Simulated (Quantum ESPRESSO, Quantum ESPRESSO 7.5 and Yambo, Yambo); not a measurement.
# TeWS (2H monolayer (Janus)): G0W0 with and without spin-orbit coupling

Is the spin-orbit change of the gap of TeWS (2H monolayer (Janus)) the same in DFT and in GW?

Calculated with Quantum ESPRESSO 7.5 and Yambo 5.3.0; PBE and many-body steps on it, plane waves.

### Step 1. Set-up

The cell holds 3 atoms: 1 W, 1 S and 1 Te. Its edges and angles: a = 3.368 Å, b = 3.368 Å, c = 16.000 Å, α = 90.0°, β = 90.0°, γ = 120.0°. Vacuum lies along c.

The structure was relaxed with PBE. The runs that relaxed it are not among those shown. Spin-orbit coupling is left out unless a step names it.

### Step 2. Empty states on the mesh, 6×6×1 mesh, 73 bands

This step: Quantum ESPRESSO 7.5; DFT, PBE, plane waves, norm-conserving pseudopotentials.

The sums over transitions need many empty states on a uniform mesh; this step solves for them.

The input, pw.in:

```
&control
  calculation = 'nscf'
  prefix = 'x'
  outdir = 'o'
  pseudo_dir = 'pseudo'
/
&system
  ibrav = 0
  nat = 3
  ntyp = 3
  ecutwfc = 88.0
  nbnd = 73
  force_symmorphic = .true.
/
&electrons
  conv_thr = 1e-9
  electron_maxstep = 80
  diago_full_acc = .true.
  diago_thr_init = 5e-6
/
ATOMIC_SPECIES
  W 183.84 W.upf
  S 32.06 S.upf
  Te 127.6 Te.upf
CELL_PARAMETERS angstrom
  3.3682708720 -0.0000000000 0.0000000000
  -1.6841354360 2.9170081420 0.0000000000
  0.0000000000 0.0000000000 16.0000000000
ATOMIC_POSITIONS crystal
  W 0.3333333333 0.6666666667 0.5091082976
  S 0.6666666667 0.3333333333 0.6015853731
  Te 0.6666666667 0.3333333333 0.3893063293
K_POINTS automatic
  6 6 1 0 0 0
```

The run is started by

```sh
$ OMP_NUM_THREADS=1 mpirun -n 4 pw.x -nk 4 -in pw.in > pw.out
```

What it wrote:

```text
Program PWSCF v.7.5 starts

     This program is part of the open-source Quantum ESPRESSO suite
     for quantum simulation of materials; please cite
         "P. Giannozzi et al., J. Phys.:Condens. Matter 21 395502 (2009);
         "P. Giannozzi et al., J. Phys.:Condens. Matter 29 465901 (2017);
         "P. Giannozzi et al., J. Chem. Phys. 152 154105 (2020);
     in publications or presentations arising from this work. More details at

     Atomic positions and unit cell read from directory:
     o/x.save/

     Message from routine setup:
[...]
-157.1712-107.2225-107.2223-107.1557 -71.7976 -36.0598 -36.0148 -35.9610
[...]
22.1897  22.7215  23.1192  23.1512  23.5518  23.9635  24.0276  24.5853
    24.7628  25.5578  25.7321  26.1600  26.6491  27.1878  27.2964  27.6373
    28.1801

          k = 0.0000-0.5774 0.0000 ( 14706 PWs)   bands (ev):

     [... further k-points ...]

     highest occupied, lowest unoccupied level (ev):     2.3928    3.6169

     XML data file, pseudopotentials, collected wavefunctions

=------------------------------------------------------------------------------=
   JOB DONE.
=------------------------------------------------------------------------------=
```

Elapsed: 19 s, on 4 MPI ranks of Arm Neoverse V2, shared host; peak memory 0.75 GiB; 77 s of CPU time.

Numbers from this step:

* gap: 1.224 eV
* k of the valence top: 0, 0, 0
* k of the conduction bottom: 0.3333, 0.3333, 0
* least direct gap: 1.541 eV
* k points computed: 7
* lowest point of the top converged band, above the valence top: 24.60 eV

On this mesh the gap is 1.224 eV.

The density comes from a self-consistent run that is not shown.

### Step 3. Conversion and set-up

This step: Yambo 5.3.0; conversion and set-up on PBE, plane waves, norm-conserving pseudopotentials.

The states are converted to the many-body program's format and the q mesh is built.

The run is started by

```sh
$ (cd o/x.save; p2y > p2y.log; mv SAVE ../..); yambo > setup.log
```

What it wrote:

```text
 Yambo, version 5.3.0

 [02] CORE Variables Setup
 =========================

  [02.01] Unit cells
  ==================

  Cell kind             :  HCP
  Atoms in the cell     :  W  S  Te
  number of W  atoms    :  1
  number of S  atoms    :  1
  number of Te atoms    :  1

  List of atomic masses
  Mass of W     :  183.8400
  Mass of S     :  32.06000
  Mass of Te    :  127.6000

  List of atomic coordinates    : [cc]
  W1       : -0.31826E-09   3.6749       15.393      order 1
  S1       :   3.18255   1.83745  18.18931  order 2
[...]
BZ  Q-points                                      :   36

 K/Q-points units:
 rlu = crystal or reduced units; cc = cartesian coordinates; iku = interal k-units

 Q [1]          [rlu]:  0.000000  0.000000  0.000000
 Q [2]          [rlu]:  0.91382E-17  0.16667       0.0000
 Q [3]          [rlu]:  0.18276E-16  0.33333       0.0000
 Q [4]          [rlu]: -0.27415E-16 -0.50000       0.0000
 Q [5]          [rlu]:  0.166667  0.166667  0.000000
 Q [6]          [rlu]:  0.166667  0.333333  0.000000
 Q [7]          [rlu]:  0.333333  0.333333  0.000000

  [03.01] X indexes
  =================

   [03.01.01] Sigma indexes
   ========================

 [06] Game Over & Game summary
```

### Step 4. Scalar-relativistic

Now the one-shot GW correction: screening in the RPA, then the self-energy of the levels asked for.

This step: G0W0 on PBE, plane waves, norm-conserving pseudopotentials.

The input, gw1.in:

```
HF_and_locXC
gw0
dyson
ppa
em1d
rim_cut
rim_w
RandQpts= 3000000
RandGvec= 100 RL
CUTGeo= "slab z"
RandGvecW= 9 RL
EXXRLvcs= 88 Ry
VXCRLvcs= 352 Ry
Chimod= "HARTREE"
% BndsRnXp
 1 | 73 |
%
NGsBlkXp= 5.5 Ry
% LongDrXp
 1 | 1 | 0 |
%
% GbndRnge
 1 | 73 |
%
DysSolver= "n"
ExtendOut
PPAPntXp= 27.21138 eV
% QPkrange
 1 | 1 | 21 | 24 |
 7 | 7 | 21 | 24 |
%
```

The run is started by

```sh
$ OMP_NUM_THREADS=1 mpirun -n 4 yambo -F gw1.in -J gw1 -C gw1 > gw1.log
```

What it wrote:

```text
 Yambo, version 5.3.0

 [02] CORE Variables Setup
 =========================

  [... cell, symmetries and grids as in the set-up ...]

  [02.05] Energies & Occupations
  ==============================

  [X] === General ===
  [X] Electronic Temperature                        :  0.000000  0.000000 [eV K]
  [X] Bosonic    Temperature                        :  0.000000  0.000000 [eV K]
  [X] Finite Temperature mode                       : no
  [X] El. density                                   :  0.27989E+24 [cm-3]
  [X] Fermi Level                                   :  2.392806 [eV]

  [X] === Gaps and Widths ===
  [X] Conduction Band Min                           :  1.224140 [eV]
  [X] Valence Band Max                              :  0.000000 [eV]
  [X] Filled Bands                                  :  22
  [X] Empty Bands                                   :   23   73
  [X] Direct Gap                                    :  1.540961 [eV]
  [X] Direct Gap localized at k                     :   7
  [X] Indirect Gap                                  :  1.224140 [eV]
  [X] Indirect Gap between kpts                     :   1   7
  [X] Last valence band width                       :  1.030875 [eV]
  [X] 1st conduction band width                     :  1.380971 [eV]

 [03] Transferred momenta grid and indexing
 ==========================================

 IBZ Q-points                                      :   7
 BZ  Q-points                                      :   36

 K/Q-points units:
 rlu = crystal or reduced units; cc = cartesian coordinates; iku = interal k-units

 Q [1]          [rlu]:  0.000000  0.000000  0.000000
 Q [2]          [rlu]:  0.91382E-17  0.16667       0.0000
 Q [3]          [rlu]:  0.18276E-16  0.33333       0.0000
 Q [4]          [rlu]: -0.27415E-16 -0.50000       0.0000
 Q [5]          [rlu]:  0.166667  0.166667  0.000000
 Q [6]          [rlu]:  0.166667  0.333333  0.000000
 Q [7]          [rlu]:  0.333333  0.333333  0.000000

 [04] Coloumb potential Random Integration (RIM)
 ===============================================

 Performing RIM of v_slab

  [04.01] RIM initialization
  ==========================

  * Diagonal components only detected *

  8 x (sBL volume)        :  0.051960 [a.u.]
  sBZ random points       :  3000000
  Points outside the sBZ  :  24001124
  RL volume               :  0.233818 [a.u.]
  Integrated volume       :  0.233807 [a.u.]

  [04.02] RIM integrals
  =====================

  Gamma point sphere radius             :  0.044606 [a.u.]
  Points outside the sphere             :  2398760
  [Int_sBZ(q=0) 1/q^2]*(Vol_sBZ)^(-1/3) =:  7.595424
                                 should be <:  7.795600

  Summary of Coulomb integrals for non-metallic bands |Q|[au] RIM/Bare

  Q [1] 0.100000E-4 0.974322 * Q [2] 0.189973 1.052778
  Q [5] 0.329043 1.037860 * Q [3] 0.379946 1.031177
  Q [6] 0.502622 1.019409 * Q [4] 0.569919 1.015517
  Q [7] 0.658086 1.011485
  Non-periodic chartesian directions : none
  Optical renormalization            :  30.23562 [au]
  Polarizability dimension           : length

 [05] Coloumb potential CutOffslab
 =================================

 Cut directionsZ
 Slab Cutoff:Z
 Symmetry test passed : yes

 [06] Dipoles
 ============

  [06.01] Setup: observables and procedures
  =========================================

  [WARNING] [x,Vnl] slows the Dipoles computation. To neglect it rename the ns.kb_pp file

 [07] Dynamic Dielectric Matrix (PPA)
 ====================================

 [WR./gw1//ndb.pp]---------------------------------------------------------------
  Brillouin Zone Q/K grids (IBZ/BZ)                :    7   36    7   36
  RL vectors                                       :  17995 [WF]
  Coulomb cutoff potential                         : slab z
  Electronic Temperature                           :  0.000000 [K]
  Bosonic    Temperature                           :  0.000000 [K]
  PPA    diel. fun.  energies                      : Perdew, Burke & Ernzerhof(X)+Perdew, Burke & Ernzerhof(C)
[...]
E_xc :  -60.74092 [Ry]

  Local XC kind (lXC) : Perdew, Burke & Ernzerhof(X)+Perdew, Burke & Ernzerhof(C)
  Non-Local XC kind (nlXC) : Hartree-Fock

  Corrections @ K [1] :  [eV]
 <21|nlXC|21> = -16.61051 -0.11177E-17 <21|lXC|21> = -15.73718 -0.94408E-16
 <22|nlXC|22> = -14.84533  0.57952E-17 <22|lXC|22> = -14.09878 -0.18882E-15
 <23|nlXC|23> = -10.61058 -0.17218E-17 <23|lXC|23> = -15.01243  0.94408E-16
 <24|nlXC|24> = -10.61055  0.34800E-17 <24|lXC|24> = -15.01239 -0.18882E-15

  Corrections @ K [7] :  [eV]
 <21|nlXC|21> = -16.65105  0.80867E-18 <21|lXC|21> = -14.10846  0.94408E-16
 <22|nlXC|22> = -14.94344  0.22014E-17 <22|lXC|22> = -14.67790  0.000000
 <23|nlXC|23> = -11.70772 -0.91882E-18 <23|lXC|23> = -15.95649  0.000000
 <24|nlXC|24> = -9.998997  0.25191E-17 <24|lXC|24> = -14.49113 -0.94408E-16

  [08.01] Hartree-Fock occupations report
  =======================================

  [Hartree-Fock] === General ===
  [Hartree-Fock] Electronic Temperature             :  0.000000  0.000000 [eV K]
  [Hartree-Fock] Bosonic    Temperature             :  0.000000  0.000000 [eV K]
  [Hartree-Fock] Finite Temperature mode            : no
  [Hartree-Fock] El. density                        :  0.27989E+24 [cm-3]
  [Hartree-Fock] Fermi Level                        :  2.392806 [eV]

  [Hartree-Fock] === Gaps and Widths ===
  [Hartree-Fock] Conduction Band Min                :  1.299902 [eV]
  [Hartree-Fock] Valence Band Max                   : -0.303343 [eV]
  [Hartree-Fock] Filled Bands                       :  22
  [Hartree-Fock] Empty Bands                        :   23   73
  [Hartree-Fock] Direct Gap                         :  1.850323 [eV]
  [Hartree-Fock] Direct Gap localized at k          :   5
  [Hartree-Fock] Indirect Gap                       :  1.603245 [eV]
  [Hartree-Fock] Indirect Gap between kpts          :   2   5
  [Hartree-Fock] Last valence band width            :  0.727532 [eV]
  [Hartree-Fock] 1st conduction band width          :  5.707055 [eV]

 [09] Dyson equation: Newton solver
 ==================================

  [09.01] RIM-W interpolation
  ===========================

  [WARNING] RIM-W works only for 2D semiconductors with slab cutoff
  Found compatible q grid: 2D
  q_min[ 1 ]:  0.16667      0.11904E-11   0.0000     [rlu]
   0.166667  0.083333  0.000000 [iku]
  q_min[ 2 ]:  0.91382E-17  0.16667       0.0000     [rlu]
   0.91382E-17  0.16667       0.0000     [iku]
  G-vectors :   9
  G-vectors loaded:   63
  Number of interpolated frequencies:  2

  Evaluating coefficients q = 0
  Evaluating coefficients q = 0

  [09.02] RIM-W integrals
  =======================

  8 x (sBL volume)        :  0.051960 [a.u.]
  sBZ random points       :  3000000
  Points outside the sBZ  :  24001124
  RL volume               :  0.233818 [a.u.]
  Integrated volume       :  0.233807 [a.u.]

  [09.03] RIM integrals
  =====================

  Comparison between head Wc = W - v averages: < Wc > [au] RIM-W/RIM

   < -Wc [Q = 1] > 0.429228E-1 0.702474E-4 * < -Wc [Q = 2] > 0.005636 0.005440
   < -Wc [Q = 3] > 0.999575E-3 0.980301E-3 * < -Wc [Q = 4] > 0.338291E-3 0.334763E-3
   < -Wc [Q = 5] > 0.001453 0.001418 * < -Wc [Q = 6] > 0.477643E-3 0.472272E-3
   < -Wc [Q = 7] > 0.227788E-3 0.226290E-3

  Comparison between head Wc = W - v averages: < Wc > [au] RIM-W/RIM

   < -Wc [G = 1,G`=0] > 0.429228E-1 0.702474E-4 * < -Wc [G = 2,G`=0] >-0.002592 0.000000
   < -Wc [G = 3,G`=0] >-0.002592 0.000000 * < -Wc [G = 4,G`=0] >-0.153344E-4  0.00000
   < -Wc [G = 5,G`=0] >-0.153303E-4  0.00000 * < -Wc [G = 6,G`=0] > 0.174142E-3  0.00000
   < -Wc [G = 7,G`=0] > 0.174142E-3  0.00000 * < -Wc [G = 8,G`=0] >-0.217852E-4  0.00000
   < -Wc [G = 9,G`=0] >-0.217863E-4  0.00000

 [10] G0W0 (W PPA)
 =================

 [  GW  ] Bands range     :    1   73
 [GW/PPA] G damping       :  0.100000 [eV]

 QP @ state[ 1 ] K range:  1  1
 QP @ state[ 1 ] b range:  21  24
 QP @ state[ 2 ] K range:   7   7
 QP @ state[ 2 ] b range:  21  24

  Sc/G bands                                       :    1   73
  Sc/G damping                                     :  0.100000 ev
  Sc bands terminator                              : no
  Sx RL components                                 :  14875

  QP @ state[ 1 ] K range                          :  1  1
  QP @ state[ 1 ] b range                          :  21  24
  QP @ state[ 2 ] K range                          :   7   7
  QP @ state[ 2 ] b range                          :  21  24
  GF energies kind                                 : Perdew, Burke & Ernzerhof(X)+Perdew, Burke & Ernzerhof(C)
  GF WF`s kind                                     : Perdew, Burke & Ernzerhof(X)+Perdew, Burke & Ernzerhof(C)
  Xs energies kind                                 : Perdew, Burke & Ernzerhof(X)+Perdew, Burke & Ernzerhof(C)
  Xs WF`s kind                                     : Perdew, Burke & Ernzerhof(X)+Perdew, Burke & Ernzerhof(C)

 [14] Game Over & Game summary
```

Numbers from this step:

```yaml
g0w0_gap_on_the_points_computed: 2.238 eV
starting_gap_on_the_mesh: 1.224 eV
k_of_the_valence_top: 0, 0, 0
k_of_the_conduction_bottom: 0.3333, 0.3333, 0
least_direct_g0w0_gap_on_the_computed_points: 2.409 eV
z_at_the_valence_top: 0.7412
z_at_the_conduction_bottom: 0.7363
```

The gap on the mesh goes from 1.22 eV to 2.24 eV, a correction of +1.01 eV.

### Step 5. Empty states on the mesh, 6×6×1 mesh, 146 bands

This step: Quantum ESPRESSO 7.5; DFT, PBE with spin-orbit coupling, plane waves, norm-conserving pseudopotentials.

Edit pw.in of step 2 so:

```diff
@@ -11,4 +11,6 @@
   ecutwfc = 88.0
-  nbnd = 73
+  nbnd = 146
   force_symmorphic = .true.
+  noncolin = .true.
+  lspinorb = .true.
 /
```

The run is started by

```sh
$ OMP_NUM_THREADS=1 mpirun -n 4 pw.x -nk 4 -in pw.in > pw.out
```

What it wrote:

```text
[banner, memory and clock lines left out]
Program PWSCF v.7.5 starts

     Atomic positions and unit cell read from directory:
     o/x.save/

     Message from routine setup:
     using ibrav=0 with symmetry is DISCOURAGED, use correct ibrav instead

     G-vector sticks info

     bravais-lattice index     =            0
     lattice parameter (alat)  =       6.3651  a.u.
     unit-cell volume          =    1060.8677 (a.u.)^3
     number of atoms/cell      =            3
     number of atomic types    =            3
     number of electrons       =        44.00
[...]
[... 7 further rows ...]
[...]
28.1996  28.2158

          k = 0.0000 0.3849 0.0000 ( 14802 PWs)   bands (ev):

  -157.0014-157.0014-113.8209-113.8209-104.1364-104.1364-104.0929-104.0929
[...]
13.7030  13.7807  14.7634  14.8269  15.1303  15.1472  15.5325  15.5953
     [... 7 further rows ...]
    27.0209  27.0320  27.3184  27.3671  27.6092  27.6465  27.8722  27.9025
    28.6283  28.6398

          k = 0.0000-0.5774 0.0000 ( 14706 PWs)   bands (ev):

     [... further k-points ...]

     highest occupied, lowest unoccupied level (ev):     2.4438    3.5953

     XML data file, pseudopotentials, collected wavefunctions
```

Run time: 94 s. Hardware: 4 MPI ranks; peak memory 1.9 GiB; 6.3 min of CPU time.

Numbers from this step:

```
gap                                                           : 1.152 eV
k of the valence top                                          : 0, 0, 0
k of the conduction bottom                                    : 0.3333, 0.3333, 0
least direct gap                                              : 1.284 eV
k points computed                                             : 7
lowest point of the top converged band, above the valence top : 24.78 eV
```

On this mesh the gap is 1.152 eV.

The density comes from a self-consistent run that is not shown, made with spin-orbit coupling and fully relativistic files.

(Part 1 of 2 ends here.)

[Paths, hosts, dates, memory and timing lines, banners, echoed tables and standing remarks are left out of the program output.]

[Logs are printed without paths, hosts, clocks, repeated set-up lines and the standing remarks that a program may print on its own settings, such as how far it seeks lower states.]

[Runs of the session that timed out or met a known fault of the program may be left out.]

[Hosts, paths, dates, database ids (printed as entryN), source tags and the programs' standing remarks are cut or masked in the printed files.]
